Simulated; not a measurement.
Computed results, one entry a study.

```
Simulated STM of Ru(0001)-c(4x2)-C, fcc site
1.0
     5.40000    0.00000    0.00000
     0.00000    4.67654    0.00000
     0.00000    0.00000   25.05701
Ru C
16 1
Direct
  0.00000 0.33333 0.33923
  0.25000 0.83333 0.33923
  0.50000 0.33333 0.33923
  0.75000 0.83333 0.33923
  0.00000 0.00000 0.42457
  0.25000 0.50000 0.42457
  0.50000 0.00000 0.42457
  0.75000 0.50000 0.42457
  0.99980 0.33258 0.51076
  0.25000 0.83529 0.50946
  0.50020 0.33258 0.51076
  0.75000 0.83105 0.50845
  0.98976 0.99279 0.59740
  0.25000 0.50341 0.59795
  0.51024 0.99279 0.59740
  0.75000 0.50828 0.59274
  0.25000 0.15937 0.64007
# method: plane-wave DFT, PBE, built-in PAW; Tersoff-Hamann images (and 2 further levels or steps)
# program: unnamed code
# settings of one run: cutoff 420 eV, 12×14×1 k-mesh, Fermi-Dirac occupations, smearing width 0.05 eV, surface Ru(0001)-c(4x2)-C, fcc site, biases (-0.2, -0.7, -1.5, 0.2, 0.7, 1.5) V, heights (3, 4.5) Å, PAW set soft 2
# cost: 4 runs, 20 min in all on 4 threads of Intel Xeon Platinum 8259CL at 2.50GHz (Skylake/Cascade Lake), shared host (the runs of this entry)
# notes: The program’s warnings: k point list ram cut and xc potential rough in thin density. The in-plane cell was held at the value typed in, not relaxed. Spin-orbit coupling is left out, which matters for the bands of elements this heavy.
# work function: 5.43 eV
# filled states, sample bias -0.2 V, setpoint the mean density at 3 Å: corrugation 0.32 Å, highest over C
# filled states, sample bias -0.2 V, setpoint the mean density at 4.5 Å: corrugation 0.14 Å, highest over C
# filled states, sample bias -0.7 V, setpoint the mean density at 3 Å: corrugation 0.23 Å, highest over C
# filled states, sample bias -0.7 V, setpoint the mean density at 4.5 Å: corrugation 0.12 Å, highest 1.4 Å off the nearest upper atom (Ru)
# filled states, sample bias -1.5 V, setpoint the mean density at 3 Å: corrugation 0.31 Å, highest over C
# filled states, sample bias -1.5 V, setpoint the mean density at 4.5 Å: corrugation 0.13 Å, highest over C
# empty states, sample bias +0.2 V, setpoint the mean density at 3 Å: corrugation 0.36 Å, highest over C
# empty states, sample bias +0.2 V, setpoint the mean density at 4.5 Å: corrugation 0.18 Å, highest over C
# empty states, sample bias +0.7 V, setpoint the mean density at 3 Å: corrugation 0.43 Å, highest over C
# empty states, sample bias +0.7 V, setpoint the mean density at 4.5 Å: corrugation 0.23 Å, highest over C
# empty states, sample bias +1.5 V, setpoint the mean density at 3 Å: corrugation 0.57 Å, highest over C
# empty states, sample bias +1.5 V, setpoint the mean density at 4.5 Å: corrugation 0.35 Å, highest over C
```

[Logs are printed without paths, hosts, clocks, repeated set-up lines and the standing remarks that a program may print on its own settings, such as how far it seeks lower states.]

[Hosts, paths, dates, database ids (printed as entryN), source tags and the programs' standing remarks are cut or masked in the printed files.]
